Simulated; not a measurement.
## TiSnGe in the AlB2 type: lattice stability ahead of a resistivity run

The plan: relax TiSnGe in the AlB2 type, check its phonons, and, if the lattice is stable, compute its Eliashberg function and ρ(T).

Method: DFT PBEsol, scalar-relativistic, plane waves, PAW; PAW set soft_1.

The structure was built from a prototype and need not be the compound's stable phase.

## (1) The structure

The structure is hexagonal, space group P-6m2 (No. 187). The conventional cell has a = 4.198 Å, b = 4.198 Å, c = 4.407 Å, α = 90.00°, β = 90.00°, γ = 120.00°. Ti has 6 Ge at 3.28 Å and 6 Sn at 3.28 Å nearest. Ge has 3 Sn at 2.42 Å and 6 Ti at 3.28 Å nearest. Nearest to Sn lie 3 Ge at 2.42 Å and 6 Ti at 3.28 Å. Farther neighbours are not listed.

## (2) Relaxing cell and atoms

Lattice constant and positions set the bands and the force constants, so the cell is relaxed first.

The input, input.yaml:

```yaml
crystal:
  lattice:
    - [4.19756, 0.0, 0.0]
    - [-2.09878, 3.6352, 0.0]
    - [0.0, 0.0, 4.40744]
  atoms:
    - { symbol: Ti, position: [0.0, 0.0, 0.0] }
    - { symbol: Ge, position: [0.33333333, 0.66666667, 0.5] }
    - { symbol: Sn, position: [0.66666667, 0.33333333, 0.5] }
kpoints:
  mp_grid: { grid: [9, 9, 8] }
hamiltonian:
  xc: pbesol
  pseudopotentials: { kind: paw, paw: { folder: soft_1 }, xc_functional: pbe }
scf:
  occupations: { method: gaussian, width: 0.1 }
output:
  forces: true
  stress: true
  eigenvalues: true
relax:
  adjacent_minimum: "off"
  f_tol: 0.005
  max_steps: 80
  cell: { stress_tol: 0.05 }
```

Started as:

```sh
$ dft run input.yaml --threads 4 --pin off --max-ram 12288MiB --backend cpu --events-out ev --progress --plain --runs-dir out
```

Numbers of over 12 decimals in the logs are rounded to 6 here.

What it wrote:

```text
Engine: dft, aarch64-unknown-linux-gnu
Pseudopotentials: kind: paw
Pseudopotential: Ti, paw, valence charge 12, recommended cutoff 420 eV (normal), soft_1/Ti.paw
Pseudopotential: Ge, paw, valence charge 14, recommended cutoff 420 eV (normal), soft_1/Ge.paw
Pseudopotential: Sn, paw, valence charge 14, recommended cutoff 420 eV (normal), soft_1/Sn.paw
Functional definition: PBEsol
  exchange = pbesol_x
  correlation = pbesol_c
Crystal: 3 atoms, lattice volume = 67.253 Å³
Basis set: ecut = 420 eV, 1281 PW (Γ), exchange–correlation on 60×60×60 points (8 copies of the dense FFT grid, shifted against one another)
Bands: 24, of which v1, the nominal top of the filled ones, is band 20 counted from 1 (19 counted from 0)
Symmetry: 12 space group operations
Space group: P-6m2 (ITA 187), of the structure as read, at distance tolerance 4.1e-5 Å
k-points: 60 of 648 (time reversal used)
Non-local potential: Ti, projectors of the file, l = 0: 3, l = 1: 2, l = 2: 3, l = 3: 1
Non-local potential: Ge, projectors of the file, l = 0: 2, l = 1: 2, l = 2: 3, l = 3: 1
Non-local potential: Sn, projectors of the file, l = 0: 2, l = 1: 2, l = 2: 2, l = 3: 1
PAW form: soft (Blöchl's): semilocal exchange-correlation on the pseudo side does not see the compensation charge
PAW frozen core: Ti, regenerated for the run's functional, and the local potential with it (the file was generated under x = pbe(κ = 0.804, μ = 0.219515), c = pbe(β = 0.066725))
PAW frozen core: Ge, regenerated for the run's functional, and the local potential with it (the file was generated under x = pbe(κ = 0.804, μ = 0.219515), c = pbe(β = 0.066725))
PAW frozen core: Sn, regenerated for the run's functional, and the local potential with it (the file was generated under x = pbe(κ = 0.804, μ = 0.219515), c = pbe(β = 0.066725))
PAW one-centre angular grid: Ti, 590 points (default); XC on 64 Gauss nodes
PAW one-centre angular grid: Ge, 590 points (default); XC on 64 Gauss nodes
PAW one-centre angular grid: Sn, 590 points (default); XC on 64 Gauss nodes
Initial density: superposition of atomic densities (chi_scale 0.1, normalization cell, long waves kept (reshape's long-wave potential 0.00 eV rms))
Initial wavefunctions: pseudopotential atomic-orbital guess
Functional: x = pbesol(κ = 0.804, μ = 0.123457), c = pbesol(β = 0.046)
SCF iter   1: F=—  HF=-12675.265289 eV  |F-HF|=—  |Δ(HF+E_count)|=         —  Δρ=5.72e-2  dr2=4.00e0  ethr=3.10e-3  ⟨swp⟩=6.0  Hψ=12914  notcnv=0
automatic band count: the SCF goes on with 28 bands, as 24 were too few: the levels above may hold too much charge
preconditioner: auto → Kerker (q_TF=auto, 2.502 Å⁻¹)  [metal: Δε(μ)=0.007 eV  Ē_g=17.641 eV  σ=0.100 eV  W_gap=0.04  n_scr=20 (ndim 8)  ℏωp=25.6 eV  f_vac=0.000  D(μ)=5.24/eV (n_scr^D=70)]
SCF iter   2: F=—  HF=-12674.902521 eV  |F-HF|=—  |Δ(HF+E_count)|=   3.63e-1  Δρ=2.64e-2  dr2=8.64e-1  ethr=3.10e-3  ⟨swp⟩=2.0  Hψ=2478  notcnv=0  defer=88
SCF iter   3: F=—  HF=-12674.805382 eV  |F-HF|=—  |Δ(HF+E_count)|=   9.71e-2  Δρ=6.06e-3  dr2=4.33e-2  ethr=2.16e-3  ⟨swp⟩=2.0  Hψ=1953  notcnv=0  defer=88
SCF iter   4: F=—  HF=-12674.797778 eV  |F-HF|=—  |Δ(HF+E_count)|=   7.60e-3  Δρ=1.47e-3  dr2=1.53e-3  ethr=1.08e-4  ⟨swp⟩=2.0  Hψ=3039  notcnv=0  defer=87
SCF iter   5: F=—  HF=-12674.797405 eV  |F-HF|=—  |Δ(HF+E_count)|=   3.73e-4  Δρ=5.33e-4  dr2=1.80e-4  ethr=3.84e-6  ⟨swp⟩=2.0  Hψ=2534  notcnv=0  defer=87
SCF iter   6: F=—  HF=-12674.797370 eV  |F-HF|=—  |Δ(HF+E_count)|=   3.54e-5  Δρ=1.75e-4  dr2=2.72e-5  ethr=4.50e-7  ⟨swp⟩=2.2  Hψ=2607  notcnv=0  defer=87
SCF iter   7: F=—  HF=-12674.797377 eV  |F-HF|=—  |Δ(HF+E_count)|=   7.03e-6  Δρ=5.86e-5  dr2=4.27e-6  ethr=6.80e-8  ⟨swp⟩=2.2  Hψ=2562  notcnv=0  defer=87
SCF iter   8: F=—  HF=-12674.797376 eV  |F-HF|=—  |Δ(HF+E_count)|=   4.09e-7  Δρ=1.76e-5  dr2=4.71e-7  ethr=1.07e-8  ⟨swp⟩=2.0  Hψ=1952  notcnv=0  defer=87
SCF iter   9: F=-12674.797376 eV  HF=-12674.797376 eV  |F-HF|=2.09e-8  |Δ(HF+E_count)|=   1.18e-7  Δρ=5.43e-6  dr2=3.09e-8  ethr=2.50e-10  ⟨swp⟩=10.8  Hψ=6829  notcnv=0
SCF 1 converged in 9 iterations: F = -12674.797376 eV  dr2 = 3.09e-8
  greatest PAW one-centre occupation: 0.998 electrons in one spin orbital (limit 2), on the Ti atom at site 0 (counted from 0), in its partial waves of l = 0
relax step   1: F+E_penalty+E_count = -12674.79737630 eV  Δ(F+E_penalty+E_count) = +0.000e0 eV  max|allowed force component| = 1.511e-16 eV/Å  Δτ_max = 0.0000 Å  P = +2.768 GPa  Ω = 67.253 Å³  (9 SCF iters, dr2 threshold 1.00e-7 eV, accepted)
Crystal: 3 atoms, lattice volume = 67.304 Å³
Basis set: ecut = 420 eV, 1305 PW (Γ), exchange–correlation on 60×60×60 points (8 copies of the dense FFT grid, shifted against one another)
Bands: 28, of which v1, the nominal top of the filled ones, is band 20 counted from 1 (19 counted from 0)
Initial density: handed on by an earlier stage of this run
Initial wavefunctions: those handed on with the density
iter 1 solved again at ethr=4.93e-5 eV; its pass at ethr=3.10e-3 eV (dr2=1.97e-2 eV) is discarded
SCF iter   1: F=—  HF=-12675.328677 eV  |F-HF|=—  |Δ(HF+E_count)|=         —  Δρ=5.24e-3  dr2=1.94e-2  ethr=4.93e-5  ⟨swp⟩=1.1  Hψ=8898  notcnv=0
preconditioner: auto → Kerker (q_TF=auto, 2.502 Å⁻¹)  [metal: Δε(μ)=0.017 eV  Ē_g=18.662 eV  σ=0.100 eV  W_gap=0.09  n_scr=20 (ndim 8)  ℏωp=25.6 eV  f_vac=0.000  D(μ)=3.25/eV (n_scr^D=26)]
SCF iter   2: F=—  HF=-12675.326682 eV  |F-HF|=—  |Δ(HF+E_count)|=   1.99e-3  Δρ=3.01e-3  dr2=6.68e-3  ethr=4.84e-5  ⟨swp⟩=1.1  Hψ=1683  notcnv=0
SCF iter   3: F=—  HF=-12675.325435 eV  |F-HF|=—  |Δ(HF+E_count)|=   1.25e-3  Δρ=4.68e-4  dr2=2.42e-4  ethr=1.67e-5  ⟨swp⟩=1.9  Hψ=1836  notcnv=0
SCF iter   4: F=—  HF=-12675.325383 eV  |F-HF|=—  |Δ(HF+E_count)|=   5.25e-5  Δρ=1.60e-4  dr2=3.23e-5  ethr=6.06e-7  ⟨swp⟩=2.4  Hψ=2384  notcnv=0
SCF iter   5: F=—  HF=-12675.325373 eV  |F-HF|=—  |Δ(HF+E_count)|=   9.72e-6  Δρ=6.10e-5  dr2=4.19e-6  ethr=8.07e-8  ⟨swp⟩=2.4  Hψ=2675  notcnv=0
SCF iter   6: F=—  HF=-12675.325372 eV  |F-HF|=—  |Δ(HF+E_count)|=   1.20e-6  Δρ=3.37e-5  dr2=1.06e-6  ethr=1.05e-8  ⟨swp⟩=2.0  Hψ=2632  notcnv=0
SCF iter   7: F=-12675.325371 eV  HF=-12675.325371 eV  |F-HF|=4.80e-8  |Δ(HF+E_count)|=   5.75e-7  Δρ=9.41e-6  dr2=1.02e-7  ethr=7.50e-10  ⟨swp⟩=6.3  Hψ=7027  notcnv=0
SCF 2 converged in 7 iterations: F = -12675.325371 eV  dr2 = 1.02e-7
[...]
relax step   8: F+E_penalty+E_count = -12677.13140786 eV  Δ(F+E_penalty+E_count) = -3.359e-1 eV  max|allowed force component| = 5.397e-16 eV/Å  Δτ_max = 0.0000 Å  P = +2.383 GPa  Ω = 55.173 Å³  energy of the carried Pulay correction = +1.602e-3 eV  (6 SCF iters, dr2 threshold 3.00e-7 eV, accepted)
relax step   9: F+E_penalty+E_count = -12677.19556781 eV  Δ(F+E_penalty+E_count) = -6.416e-2 eV  max|allowed force component| = 1.018e-16 eV/Å  Δτ_max = 0.0000 Å  P = +4.687 GPa  Ω = 53.664 Å³  energy of the carried Pulay correction = +1.821e-3 eV  (6 SCF iters, dr2 threshold 3.00e-7 eV, accepted)
relax step  10: F+E_penalty+E_count = -12677.19927733 eV  Δ(F+E_penalty+E_count) = -3.710e-3 eV  max|allowed force component| = 1.696e-16 eV/Å  Δτ_max = 0.0000 Å  P = -4.768 GPa  Ω = 59.317 Å³  energy of the carried Pulay correction = +9.209e-4 eV  (7 SCF iters, dr2 threshold 3.00e-7 eV, accepted)
relax step  11: F+E_penalty+E_count = -12677.25007371 eV  Δ(F+E_penalty+E_count) = -5.080e-2 eV  max|allowed force component| = 1.665e-16 eV/Å  Δτ_max = 0.0000 Å  P = +0.047 GPa  Ω = 56.055 Å³  energy of the carried Pulay correction = +1.437e-3 eV  (6 SCF iters, dr2 threshold 3.00e-7 eV, accepted)
relax step  12: F+E_penalty+E_count = -12677.25024498 eV  Δ(F+E_penalty+E_count) = -1.713e-4 eV  max|allowed force component| = 1.737e-16 eV/Å  Δτ_max = 0.0000 Å  P = +0.006 GPa  Ω = 56.074 Å³  energy of the carried Pulay correction = +1.433e-3 eV  (6 SCF iters, dr2 threshold 2.42e-7 eV, accepted)
relax step  13: F+E_penalty+E_count = -12677.25976790 eV  Δ(F+E_penalty+E_count) = -9.523e-3 eV  max|allowed force component| = 1.744e-16 eV/Å  Δτ_max = 0.0000 Å  P = +0.311 GPa  Ω = 56.074 Å³  stress off target by 4.90e-1 GPa  SCF on the basis re-selected at this cell (its energy is not comparable with the rows above)  (7 SCF iters)
relax step  14: F+E_penalty+E_count = -12677.26010126 eV  Δ(F+E_penalty+E_count) = -3.334e-4 eV  max|allowed force component| = 2.128e-16 eV/Å  Δτ_max = 0.0000 Å  P = +0.006 GPa  Ω = 56.264 Å³  energy of the carried Pulay correction = -3.377e-5 eV  (6 SCF iters, dr2 threshold 3.00e-7 eV, accepted)
iter 1 solved again at ethr=6.24e-8 eV; its pass at ethr=3.10e-3 eV (dr2=2.49e-5 eV) is discarded
SCF iter   1: F=—  HF=-12677.260141 eV  |F-HF|=—  |Δ(HF+E_count)|=         —  Δρ=7.53e-6  dr2=1.68e-9  ethr=6.24e-8  ⟨swp⟩=4.0  Hψ=11142  notcnv=0
eigensolver tolerance schedule: the retry pair's looser diagonalisation over-reported the residual by 14882.17 of it (diagonalisation noise at 0.43 of the residual, at the tolerance the schedule requests for it); recorded, not acted on — ethr = c·dr2/N_el stays at c = 1.0e-1
preconditioner: auto → none  [metal: Δε(μ)=0.025 eV  Ē_g=19.306 eV  σ=0.100 eV  W_gap=0.14  n_scr=8 (ndim 8)  ℏωp=28.0 eV  f_vac=0.000  D(μ)=2.10/eV (n_scr^D=8)]
SCF iter   2: F=—  HF=-12677.260137 eV  |F-HF|=—  |Δ(HF+E_count)|=   3.66e-6  Δρ=3.71e-6  dr2=4.62e-10  ethr=4.19e-12  ⟨swp⟩=3.3  Hψ=3611  notcnv=0
SCF iter   3: F=—  HF=-12677.260137 eV  |F-HF|=—  |Δ(HF+E_count)|=  6.84e-10  Δρ=8.05e-7  dr2=1.05e-10  ethr=1.15e-12  ⟨swp⟩=2.0  Hψ=2644  notcnv=0
iter 4 did not close the SCF: its close was put off for the readings that it lacked (scf_convergence_deferred on its scf_iter line)
SCF iter   4: F=-12677.260137 eV  HF=-12677.260137 eV  |F-HF|=1.82e-12  |Δ(HF+E_count)|=  1.04e-10  Δρ=3.43e-7  dr2=7.34e-12  ethr=1.00e-12  ⟨swp⟩=2.0  Hψ=1993  notcnv=0
iter 5 did not close the SCF: its close was put off for the readings that it lacked (scf_convergence_deferred on its scf_iter line)
SCF iter   5: F=-12677.260137 eV  HF=-12677.260137 eV  |F-HF|=1.82e-12  |Δ(HF+E_count)|=  1.82e-12  Δρ=6.71e-8  dr2=9.68e-13  ethr=1.00e-12  ⟨swp⟩=1.0  Hψ=1680  notcnv=0
iter 6 did not close the SCF: its close was put off for the readings that it lacked (scf_convergence_deferred on its scf_iter line)
SCF iter   6: F=-12677.260137 eV  HF=-12677.260137 eV  |F-HF|=5.46e-12  |Δ(HF+E_count)|=  1.82e-12  Δρ=6.07e-9  dr2=1.52e-14  ethr=1.00e-12  ⟨swp⟩=1.0  Hψ=1680  notcnv=0
iter 7 did not close the SCF: its close was put off for the readings that it lacked (scf_convergence_deferred on its scf_iter line)
SCF iter   7: F=-12677.260137 eV  HF=-12677.260137 eV  |F-HF|=3.64e-12  |Δ(HF+E_count)|=  9.09e-12  Δρ=3.43e-9  dr2=3.84e-15  ethr=1.00e-12  ⟨swp⟩=1.0  Hψ=1680  notcnv=0
SCF iter   8: F=-12677.260137 eV  HF=-12677.260137 eV  |F-HF|=1.82e-12  |Δ(HF+E_count)|=  1.82e-12  Δρ=5.84e-10  dr2=2.35e-16  ethr=1.00e-12  ⟨swp⟩=2.7  Hψ=4676  notcnv=0
SCF 15 converged in 8 iterations: F = -12677.260137 eV  dr2 = 2.35e-16
relax step  15: F+E_penalty+E_count = -12677.26013726 eV  Δ(F+E_penalty+E_count) = -3.600e-5 eV  max|allowed force component| = 2.005e-16 eV/Å  Δτ_max = 0.0000 Å  P = +0.006 GPa  Ω = 56.264 Å³  stress off target by 2.19e-2 GPa  SCF on the basis re-selected at this cell (its energy is not comparable with the rows above)  (8 SCF iters)
basis re-selected at this cell: Δ(F+E_penalty+E_count) = -3.600e-5 eV, ΔP = -0.000 GPa vs the last step (what re-selecting the basis moved, of the pressure what is left beyond the Pulay correction that the steps carried, after the strain that the cell walked since its last selection, with what the two solves' SCF thresholds leave and, on support functions, any second-order correction that the steps lacked; it is no m [...]
SCF converged after 8 iterations
Free energy (F): -12677.260137 eV
Harris-Foulkes:  -12677.260137 eV  (|F-HF|=1.82e-12)
Internal energy: -12677.249625 eV  (E = F + TS)
E sigma→0 (E₀):  -12677.254881 eV
Entropy (-TS):   -0.010512 eV (-3.504 meV/atom)
Fermi energy:    13.524499 eV
--- Per-component energies (eV) ---
  E_band       = -284.813136
  E_kinetic    = 544.107123
  E_local      = -3579.414549  (includes V_loc(G=0)·N_el)
  E_nonlocal   = 428.026338
  E_hartree    = 1700.425765
  E_xc         = -312.708592
  E_vxc        = -292.701822  (∫ρ·V_xc dr)
  E_paw        = -7284.209627  (= ΣΔE_a)
  E_vpaw       = -785.681988  (= ΣTr[D̂ρ^β])
  E_aug_tail   = 0.000231  (compensation charges beyond the density's cutoff)
  E_ewald      = -4174.818477
  E_core_change = 1.342162  (= ΣΔE_core)
  E_smearing   = -0.010512  (= −TS)
  E_closure    = 0.000000  (closes the sum)
  Σ components = -12677.260137   (vs F -12677.260137, Δ=0.00e0)
--- Forces (eV/Å), atoms counted from 1 ---
  atom   1  Ti     0.00000000    -0.00000000     0.00000000
  atom   2  Ge    -0.00000000    -0.00000000     0.00000000
  atom   3  Sn     0.00000000     0.00000000    -0.00000000
  max |Σ_I F_I| component: 4.63e-17 eV/Å
--- Stress (GPa, compression-positive) ---
        0.020041       0.000000       0.000000
       -0.000000       0.020041      -0.000000
        0.000000      -0.000000      -0.021886
  P = ⅓ Tr σ = 0.0061 GPa (0.061 kbar)
--- Band table (eV; the first three rows and the last of 60) ---
  k-point 0: bands = [... 16 lower, 9.2404, 9.2404, 12.1472, 12.8569, 12.8569, 15.6034, 15.6034, 16.0713, ... 4 higher]
  k-point 1: bands = [... 16 lower, 9.5456, 9.5456, 12.5024, 12.7705, 12.7705, 15.7633, 15.7633, 16.0384, ... 4 higher]
  k-point 2: bands = [... 16 lower, 10.4261, 10.4261, 12.1634, 12.4982, 12.4982, 14.8518, 15.7183, 15.7183, ... 4 higher]
  k-point 59: bands = [... 16 lower, 9.3449, 9.5636, 10.7649, 13.5151, 13.6752, 14.1161, 14.7173, 14.7636, ... 4 higher]
--- Relaxed structure (13 steps of the walk, 13 accepted, 2 SCFs on fresh bases) ---
  F+E_penalty+E_count = -12677.26013726 eV   max|allowed force component| = 2.005e-16 eV/Å   (the final SCF, on the basis selected at the relaxed cell)
  cell:  # Å, volume = 56.2643 Å³
    - [4.820964, 0, 0]
    - [-2.410482, 4.175077, -1.46134687745697e-17]
    - [0, -1.771788170305406e-17, 2.795339]
  atoms:
    - { symbol: Ti, position: [0, 0, 0] }
    - { symbol: Ge, position: [0.333333, 0.666667, 0.500000] }
    - { symbol: Sn, position: [0.666667, 0.333333, 0.500000] }
```

Run time: 42 s. Hardware: 4 threads of Arm Neoverse V2, shared host; peak memory 0.51 GiB.

Relaxation path:

```
step  energy less that of the first step (eV)  largest force component (eV/Å)  pressure (GPa)  volume (Å³)
   1                                   0.0000                          0.0000            2.77        67.25
   2                                  -0.5280                          0.0000           -0.37        67.30
   3                                  -0.8894                          0.0000           -0.97        65.63
   4                                  -1.1992                          0.0000           -0.92        63.56
   5                                  -1.4433                          0.0000           -0.25        61.34
   6                                  -1.6522                          0.0000            0.79        59.26
   7                                  -1.9982                          0.0000            1.19        57.35
   8                                  -2.3340                          0.0000            2.38        55.17
   9                                  -2.3982                          0.0000            4.69        53.66
  10                                  -2.4019                          0.0000           -4.77        59.32
  11                                  -2.4527                          0.0000            0.05        56.05
  12                                  -2.4529                          0.0000            0.01        56.07
 13*                                  -2.4624                          0.0000            0.31        56.07
  14                                  -2.4627                          0.0000            0.01        56.26
 15*                                  -2.4628                          0.0000            0.01        56.26
```

Relaxation steps marked * repeat the geometry before them on a plane-wave basis chosen anew for their cell, so energy and pressure can jump there.

Forces are held to the 12 operations that the run works with; a distortion that breaks them can't arise in this run.

```
     cell as run  before  after   change
           a (Å)   4.198  4.821  +14.9 %
           b (Å)   4.198  4.821  +14.9 %
           c (Å)   4.407  2.795  -36.6 %
volume (Å³/atom)   22.42  18.75  -16.3 %
```

Final coordinates:

```
Ti Ge Sn
1.0
     4.82096    0.00000    0.00000
    -2.41048    4.17508    0.00000
     0.00000    0.00000    2.79534
Ti Ge Sn
1 1 1
Direct
  0.00000 0.00000 0.00000
  0.33333 0.66667 0.50000
  0.66667 0.33333 0.50000
```

This step gave:

```
pressure          : 0.006065 GPa
volume per atom   : 18.75 Å³/atom
metallic on mesh  : yes
gap on the k-mesh : 0 eV
```

The largest force is now zero by symmetry and the largest stress component 0.022 GPa.

## (3) Relaxing cell and atoms

The cell moved far, so the relaxation is started again from the new cell to confirm it.

input.yaml, the sections that differ from step 2:

```yaml
crystal:
  lattice:
    - [4.8209641635, 0.0, 0.0]
    - [-2.4104820817, 4.1750774363, 0.0]
    - [0.0, 0.0, 2.7953388464]
  atoms:
    - { symbol: Ti, position: [0.0, 0.0, 0.0] }
    - { symbol: Ge, position: [0.3333333333, 0.6666666667, 0.5] }
    - { symbol: Sn, position: [0.6666666667, 0.3333333333, 0.5] }
kpoints:
  mp_grid: { grid: [9, 9, 10] }
# hamiltonian, scf, output, relax: as in step 2
```

What it wrote:

```text
[the first part of the log is left out]
  E_paw        = -7283.934561  (= ΣΔE_a)
  E_vpaw       = -785.202709  (= ΣTr[D̂ρ^β])
  E_aug_tail   = 0.000227  (compensation charges beyond the density's cutoff)
  E_ewald      = -4167.594684
  E_core_change = 1.342162  (= ΣΔE_core)
  E_smearing   = -0.012273  (= −TS)
  E_closure    = -0.000000  (closes the sum)
  Σ components = -12677.260034   (vs F -12677.260034, Δ=0.00e0)
[...]
--- Stress (GPa, compression-positive) ---
        0.009742      -0.000000      -0.000000
       -0.000000       0.009742      -0.000000
       -0.000000      -0.000000       0.032389
  P = ⅓ Tr σ = 0.0173 GPa (0.173 kbar)
--- Band table (eV; the first three rows and the last of 72) ---
[...]
--- Relaxed structure (3 steps of the walk, 3 accepted, 1 SCFs on fresh bases) ---
[...]
cell:  # Å, volume = 56.5425 Å³
    - [4.844617, -2.9009126438070912e-11, 0]
    - [-2.422309, 4.195561, 0]
    - [0, 0, 2.781796]
  atoms:
    - { symbol: Ti, position: [0, 0, 0] }
    - { symbol: Ge, position: [0.333333, 0.666667, 0.500000] }
    - { symbol: Sn, position: [0.666667, 0.333333, 0.500000] }
```

It took 10 s on 4 threads; peak memory 0.48 GiB; 39 s of CPU time.

The steps of the relaxation:

```
step  energy less that of the first step (eV)  largest force component (eV/Å)  pressure (GPa)  volume (Å³)
   1                                   0.0000                          0.0000            0.41        56.26
   2                                  -0.0013                          0.0000           -0.42        56.84
   3                                  -0.0023                          0.0000            0.02        56.54
   4                                  -0.0024                          0.0000            0.02        56.54
```

The log counts 1 steps on a newly chosen plane-wave basis, not all of them marked here; energy and pressure can jump at such steps.

```
conventional cell, symmetrised  before  after  change
                         a (Å)   4.821  4.845  +0.5 %
                         b (Å)   4.821  4.845  +0.5 %
                         c (Å)   2.795  2.782  -0.5 %
              volume (Å³/atom)   18.75  18.85  +0.5 %
```

The relaxed structure:

```
Ti Ge Sn
1.0
     4.84462    0.00000    0.00000
    -2.42231    4.19556    0.00000
     0.00000    0.00000    2.78180
Ti Ge Sn
1 1 1
Direct
  0.00000 0.00000 0.00000
  0.33333 0.66667 0.50000
  0.66667 0.33333 0.50000
```

This step gave:

| Quantity | Value |
| --- | --- |
| pressure | 0.01729 GPa |
| volume per atom | 18.85 Å³/atom |

The largest force is now zero by symmetry and the largest stress component 0.032 GPa.

[end of part 1 of 3]

[Logs are printed without paths, hosts, clocks, repeated set-up lines and the standing remarks that a program may print on its own settings, such as how far it seeks lower states.]

[Hosts, paths, dates, database ids (printed as entryN), source tags and the programs' standing remarks are cut or masked in the printed files.]
